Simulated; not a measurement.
# PN (built on the sites of a database entry of SbAs): phonons and vibrational spectra, part 2 of 3

Task: relax PN (built on the sites of a database entry of SbAs), then find its harmonic phonons.

DFT PBEsol, scalar-relativistic, plane waves, PAW.

So far. Step 4 (Relaxing to small forces for the phonons): The forces vanish by symmetry and the pressure is -0.005 GPa, within the tolerances set. The cell now holds 9.99 Å³/atom. Within 0.01 Å the structure now has space group Fm-3m, not the R-3m of the start. Step 5 (Linear response at the zone centre): Before it was imposed, the acoustic sum rule was missed by 1.4e-4 eV/Å². The relaxed cell has a = 4.308 Å (conventional setting).

The structure was built from a prototype and need not be the compound's stable phase.

### Step 6. Response at finite wavevector

Stability and thermal properties need the whole zone. Linear response on a 4×4×4 q mesh gives force constants as far as a supercell of that size would.

input.yaml reads:

```yaml
crystal:
  lattice:
    - [1.5230062315, 0.8793080578, 2.487002787]
    - [-1.5230062315, 0.8793080578, 2.487002787]
    - [0.0, -1.7586161155, 2.487002787]
  atoms:
    - { symbol: P, position: [0.5, 0.5, 0.5] }
    - { symbol: "N", position: [0.0, 0.0, 0.0] }
kpoints:
  mp_grid: { grid: [12, 12, 12] }
hamiltonian:
  xc: pbesol
scf:
  occupations: { method: gaussian, width: 0.02 }
output:
  eigenvalues: true
phonons:
  method: dfpt
  qmesh: [4, 4, 4]
  temperatures: { t_max: 1000, t_step: 50 }
  qpath:
    path:
      - [[0.0, 0.0, 0.0], [0.4999925, 0.5, -7.5e-06], [0.62499625, 0.37500188, -5.63e-06]]
      - [[0.37500563, 5.63e-06, -0.375], [0.0, 0.0, 0.0], [0.50000375, 3.75e-06, 0.0], [0.5, 0.25000375, -0.25000375], [0.4999925, 0.5, -7.5e-06]]
    npoints: 10
```

The run is started by

```sh
> dft run input.yaml --threads 8 --pin off --max-ram 14336MiB --backend cpu --events-out ev --progress --plain --runs-dir out
```

Numbers of over 12 decimals in the logs are rounded to 6 here.

What it wrote:

```text
[...]
Crystal: 2 atoms, lattice volume = 19.983 Å³
Basis set: ecut = 420 eV, 387 PW (Γ), exchange–correlation on 48×48×48 points (8 copies of the dense FFT grid, shifted against one another)
Bands: 9, of which v1, the nominal top of the filled ones, is band 5 counted from 1 (4 counted from 0)
Symmetry: 12 space group operations
k-points: 189 of 1728
[...]
SCF iter   1: F=—  HF=-1116.655494 eV  |F-HF|=—  |Δ(HF+E_count)|=         —  Δρ=1.17e-2  dr2=2.71e-2  ethr=1.77e-3  ⟨swp⟩=6.2  Hψ=13528  notcnv=0
[...]
SCF iter   6: F=-1116.649034 eV  HF=-1116.649034 eV  |F-HF|=3.18e-12  |Δ(HF+E_count)|=  6.44e-10  Δρ=2.49e-7  dr2=6.02e-12  ethr=1.00e-12  ⟨swp⟩=4.4  Hψ=7896  notcnv=0
SCF 1 converged in 6 iterations: F = -1116.649034 eV  dr2 = 6.02e-12
[...]
SCF iter   6: F=-1116.649034 eV  HF=-1116.649034 eV  |F-HF|=0.00e0  |Δ(HF+E_count)|=    0.00e0  Δρ=1.06e-9  dr2=1.88e-16  ethr=1.00e-12  ⟨swp⟩=1.0  Hψ=4178  notcnv=0
SCF 2 converged in 6 iterations: F = -1116.649034 eV  dr2 = 1.88e-16
k-points: 476 of 1728 (irreducible under 2 space group operations, time reversal used)
[...]
SCF iter   2: F=-1116.649034 eV  HF=-1116.649034 eV  |F-HF|=1.96e-11  |Δ(HF+E_count)|=   2.58e-8  Δρ=3.33e-7  dr2=2.30e-11  ethr=1.00e-12  ⟨swp⟩=6.7  Hψ=21666  notcnv=0
SCF 3 converged in 2 iterations: F = -1116.649034 eV  dr2 = 2.30e-11
NSCF: frozen V_eff on 476 k-points
[...]
DFPT response loops at q = (0, 0, 0) (fractional): preconditioner auto → none (the input reference at scf.mixing.eps_inf says where Resta's filter doesn't serve); β = 0.50; Broyden in place of MSR1
[...]
SCF converged after 6 iterations
Free energy (F): -1116.649034 eV
[...]
Internal energy: -1116.649034 eV  (E = F + TS)
E sigma→0 (E₀):  -1116.649034 eV
Fermi energy:    12.717945 eV
[...]
--- Band table (eV; the first three rows and the last of 189) ---
[...]
--- Phonons (Γ-DFPT): 4 representative perturbations + reference (Σ response iterations 11) ---
  ASR residual: 1.575e-4 → 0.000e0 eV/Å²; symmetrization residual: 4.220e-7 eV/Å²
  ASR residual per site (eV/Å²): 1.57e-4 7.30e-5
  Γ frequencies (cm⁻¹): -544.92 -544.92 -544.89 0.00 0.00 0.00
--- Phonons (arbitrary-q DFPT): 13 irreducible q on the 4×4×4 mesh ---
  q = [0.0000, 0.0000, 0.0000] (star 1, of the zone-centre solve; hermiticity 8.01e-8, symmetrization 2.74e-11): -544.92 -544.92 -544.89 -0.00 0.00 0.00
  q = [0.0000, 0.0000, 0.2500] (star 6, 6 solved perturbations on 936 of 1728 k-point pairs; hermiticity 2.79e-8, symmetrization 2.11e-14): -172.81 -172.78 173.69 173.70 202.45 409.45
[...]
q = [0.0000, 0.2500, 0.2500] (star 6, 4 solved perturbations in 5328 linear systems a pass and spin channel, the states on 1728 of 1728 k-point pairs; hermiticity 8.39e-8, symmetrization 3.55e-10): -456.94 -456.92 35.27 178.70 178.70 392.96
[...]
sum rule: each row above includes the acoustic sum rule's correction from the zone centre's row sums; it moved no ω² by more than (1.19 cm⁻¹)²
  mesh force constants: q→R imaginary residual 1.35e-17; ASR residual 1.575e-4 → 0.000e0 eV/Å²; symmetrization residual 2.220e-15 eV/Å²
  interpolated dispersion: 62 rows × 6 modes
  density of states and harmonic sums: on the 28×28×28 q-mesh, interpolated from the force constants of a 4×4×4 supercell (no non-analytic term)
  largest difference from the sums on the solved wave vectors: F 2.75e-2 eV, S 4.16e-5 and C_V 1.40e-5 eV/K
  zero-point energy: 0.065151 eV/cell   skipped modes (ω ≤ 0): 4471, of them read as no rigid motion or as one in doubt: 4468 (2.196e0 modes/cell left out, lowest -544.92 cm⁻¹)   left out of the sums: 3.66e-1 of the cell's modes: C_V's classical limit lies that fraction below 3 k_B per atom; for a crystal, a wire or a layer, F and S can be off by more, and a phonons.interpolated_qmesh denser along its periods is the remedy for the sampling
```

Wall time 97 s (8 threads of Arm Neoverse V2, shared host); peak memory 1 GiB; 12 min of CPU time.

Numbers from this step:

```
sum-rule residual before enforcement                    : 1.57e-4 eV/Å²
lowest frequency on the path                            : -544.9 cm⁻¹
highest frequency on the path or at a solved wavevector : 512.5 cm⁻¹
lowest mode on the q mesh (acoustic modes at Γ apart)   : -544.9 cm⁻¹
```

Frequencies (cm⁻¹) solved at each irreducible wavevector; negative means imaginary. Frequencies by wavevector, by row:

| q in reciprocal lattice units | star | mode 1 | mode 2 | mode 3 | mode 4 | mode 5 | mode 6 |
| --- | --- | --- | --- | --- | --- | --- | --- |
| 0 0 0 | 1 | -544.9 | -544.9 | -544.9 | 0 | 0 | 0 |
| 0 0 0.25 | 6 | -172.8 | -172.8 | 173.7 | 173.7 | 202.4 | 409.4 |
| 0 0 -0.5 | 3 | 116.3 | 116.3 | 300.8 | 300.8 | 319.4 | 490 |
| 0 0.25 0.25 | 6 | -456.9 | -456.9 | 35.3 | 178.7 | 178.7 | 393 |
| 0 0.25 -0.5 | 12 | -322.8 | -294.2 | -155.5 | 251.9 | 291.9 | 410.4 |
| 0 0.25 -0.25 | 6 | -452.7 | -54.3 | 256.6 | 268.1 | 273.5 | 430.2 |
| 0 -0.5 -0.5 | 3 | -469.3 | -469.3 | -456 | 268.4 | 268.4 | 387.3 |
| 0.25 0.25 0.25 | 2 | -172.8 | -172.8 | 173.7 | 173.7 | 202.5 | 409.5 |
| 0.25 0.25 -0.5 | 6 | -452.7 | -54.3 | 256.6 | 268.1 | 273.5 | 430.2 |
| 0.25 0.25 -0.25 | 6 | -322.8 | -294.2 | -155.4 | 251.9 | 291.9 | 410.4 |
| 0.25 -0.5 -0.5 | 6 | -322.8 | -294.2 | -155.4 | 251.9 | 291.9 | 410.4 |
| 0.25 -0.5 -0.25 | 6 | -460.2 | -460.1 | 225.7 | 284.3 | 330.1 | 330.1 |
| -0.5 -0.5 -0.5 | 1 | 116.3 | 116.3 | 300.8 | 300.8 | 319.5 | 490 |

Interpolated from a 4×4×4 q mesh, without the LO-TO term. The phonon branches at the labelled points (cm⁻¹):

| point | branch 1 | branch 2 | branch 3 | branch 4 | branch 5 | branch 6 |
| --- | --- | --- | --- | --- | --- | --- |
| Γ | -545 | -545 | -545 | 0 | 0 | 0 |
| halfway | -457 | -457 | 35 | 179 | 179 | 393 |
| X | -469 | -469 | -456 | 268 | 268 | 387 |
| halfway | -462 | -421 | -384 | 265 | 281 | 385 |
| U | -479 | -298 | -133 | 252 | 322 | 366 |
| jump to K | -479 | -298 | -133 | 252 | 322 | 366 |
| halfway | -394 | -80 | 204 | 234 | 245 | 441 |
| Γ | -545 | -545 | -545 | 0 | 0 | 0 |
| halfway | -173 | -173 | 174 | 174 | 202 | 410 |
| L | 116 | 116 | 301 | 301 | 319 | 490 |
| halfway | -299 | -295 | 232 | 278 | 284 | 430 |
| W | -460 | -460 | 226 | 284 | 330 | 330 |
| halfway | -466 | -443 | -254 | 260 | 295 | 377 |
| X | -469 | -469 | -456 | 268 | 268 | 387 |

The phonon branches as a text plot (rows in cm⁻¹):

```
    490 |                                    ********
    446 |                      **                    **
    402 |      **   *****   ***             *          *      ***
    358 |    **  ***     ***     *                      ** ***
    314 |                ** *                  ******  *******
    270 |         ********* ****           *  **  ***************
    226 |       **         **  ** **         *      **** ***
    182 |   *  *           *    **        * *
    138 |   ***                  ****    * *     *
     94 |  * **                   ***     **   ** *         *
     50 | *    *                    **  **    *    *
      6 |*                           ***           *
    -38 |                      *
    -82 |   *                ** * **         *
   -126 |                 * *                       *
   -170 |       *                *          *                *
   -214 |                * *                         *
   -259 |        *                        *
   -303 |               * *       **       *          *
   -347 |  *      **     *          *                  *      *
   -391 |              **       **        *             *
   -435 |    **     ****       *  ***    *               * ******
   -479 | ***  ****************     **   *                *******
   -523 |**                          ****
         Γ           X  U|K            Γ         L        W     X
```

Tetrahedra on a 28×28×28 mesh, mean over bins of 10 cm-1. Interpolated from a 4×4×4 q mesh. The phonon density of states by wavenumber; read off at these points:

wavenumber (cm⁻¹), phonon density of states (1/cm⁻¹/cell) and a bar:
```
     -545     0.0000 
     -515     0.0003 
     -485     0.0013 #
     -455     0.0111 ###########
     -445     0.0119 ###########
     -435     0.0103 ##########
     -405     0.0078 #######
     -375     0.0062 ######
     -345     0.0052 #####
     -315     0.0046 ####
     -285     0.0042 ####
     -255     0.0039 ####
     -225     0.0037 ###
     -205     0.0035 ###
     -175     0.0033 ###
     -145     0.0031 ###
     -115     0.0029 ###
      -85     0.0027 ###
      -55     0.0022 ##
      -25     0.0014 #
       -5     0.0013 #
       25     0.0014 #
       55     0.0022 ##
       85     0.0038 ####
      115     0.0031 ###
      145     0.0039 ####
      175     0.0063 ######
      195     0.0083 ########
      225     0.0139 #############
      235     0.0169 ################
      255     0.0279 ##########################
      265     0.0318 ##############################
      285     0.0234 ######################
      315     0.0087 ########
      345     0.0015 #
      375     0.0096 #########
      385     0.0122 ############
      405     0.0074 #######
      425     0.0071 #######
      455     0.0052 #####
      485     0.0033 ###
      515     0.0002
```

Phonopy on the run's constants, 21x21x21 mesh, Gaussian sigma 7.8 cm-1. Interpolated from a 4×4×4 q mesh. The partial phonon density of states by wavenumber; read off at these points; values in 1/cm⁻¹/cell:

| wavenumber (cm⁻¹) | N | P |
| --- | --- | --- |
| -550.0 | 1.7e-5 | 7.1e-6 |
| -525.0 | 1.4e-4 | 6.0e-5 |
| -500.0 | 3.6e-4 | 1.8e-4 |
| -475.0 | 0.00369 | 0.00169 |
| -450.0 | 0.00776 | 0.00367 |
| -425.0 | 0.00618 | 0.00295 |
| -400.0 | 0.00433 | 0.00215 |
| -375.0 | 0.00459 | 0.00231 |
| -350.0 | 0.00325 | 0.00180 |
| -325.0 | 0.00316 | 0.00167 |
| -300.0 | 0.00218 | 0.00145 |
| -275.0 | 0.00301 | 0.00189 |
| -250.0 | 0.00227 | 0.00146 |
| -225.0 | 0.00184 | 0.00158 |
| -200.0 | 0.00153 | 0.00152 |
| -175.0 | 0.00220 | 0.00206 |
| -150.0 | 0.00137 | 0.00163 |
| -125.0 | 0.00115 | 0.00199 |
| -100.0 | 0.00102 | 0.00201 |
| -75.0 | 4.7e-4 | 0.00170 |
| -50.0 | 4.8e-4 | 0.00158 |
| -25.0 | 2.9e-4 | 7.3e-4 |
| 0.0 | 1.0e-4 | 2.1e-4 |
| 25.0 | 4.1e-4 | 7.4e-4 |
| 50.0 | 7.0e-4 | 0.00130 |
| 75.0 | 0.00153 | 0.00211 |
| 100.0 | 0.00198 | 0.00239 |
| 125.0 | 0.00208 | 0.00135 |
| 150.0 | 0.00238 | 0.00167 |
| 175.0 | 0.00388 | 0.00264 |
| 200.0 | 0.00478 | 0.00381 |
| 225.0 | 0.00789 | 0.00596 |
| 250.0 | 0.0122 | 0.00980 |
| 260.4 | 0.0155 | 0.0124 |
| 275.0 | 0.0131 | 0.00999 |
| 300.0 | 0.00880 | 0.00723 |
| 325.0 | 0.00174 | 0.00294 |
| 350.0 | 5.6e-4 | 0.00187 |
| 375.0 | 0.00206 | 0.00697 |
| 384.8 | 0.00224 | 0.00832 |
| 400.0 | 0.00122 | 0.00636 |
| 425.0 | 0.00105 | 0.00594 |
| 450.0 | 9.0e-4 | 0.00490 |
| 475.0 | 5.2e-4 | 0.00336 |
| 500.0 | 2.9e-4 | 0.00143 |
| 525.0 | 2.4e-5 | 9.1e-5 |

Second derivatives of the energy by pair, one row for each kind of neighbour of each atom listed. Each entry sums the pair over the periodic images of the supercell that the q mesh stands for, and in a polar crystal it holds the long-range dipole part too. Force constants by pair, by row:

| atom | neighbour | distance (Å) | third of the trace (eV/Å²) | along the pair's line (eV/Å²) |
| --- | --- | --- | --- | --- |
| P1 | itself | 0 | 4.757 | – |
| P1 | N | 2.154 | 0.5489 | 3.935 |
| P1 | P | 3.046 | -0.3596 | -3.155 |
| P1 | P | 3.046 | -0.3597 | -3.155 |
| P1 | N | 3.731 | -0.0013 | 0.0873 |
| P1 | P | 4.308 | -1.155 | -3.153 |
| P1 | N | 4.816 | 0.1198 | 0.4282 |
| P1 | P | 5.276 | -0.0453 | -0.1247 |
| P1 | P | 6.092 | -0.1675 | -0.3514 |
| N2 | itself | 0 | -0.8051 | – |
| N2 | P | 2.154 | 0.5489 | 3.935 |
| N2 | N | 3.046 | 0.067 | -0.127 |
| N2 | N | 3.046 | 0.0671 | -0.1266 |
| N2 | P | 3.731 | -0.0013 | 0.0873 |
| N2 | N | 4.308 | -0.9418 | -2.558 |
| N2 | P | 4.816 | 0.1198 | 0.4282 |
| N2 | N | 5.276 | -0.0568 | -0.1007 |
| N2 | N | 6.092 | 0.0843 | 0.1865 |

Symmetry leaves 13 wavevectors to solve. The lowest mode among them, the acoustic zeros apart, lies at Γ and is imaginary, 544.9i cm⁻¹, so the energy falls along it.

(Part 2 of 3 ends here.)

[Logs are printed without paths, hosts, clocks, repeated set-up lines and the standing remarks that a program may print on its own settings, such as how far it seeks lower states.]

[Hosts, paths, dates, database ids (printed as entryN), source tags and the programs' standing remarks are cut or masked in the printed files.]
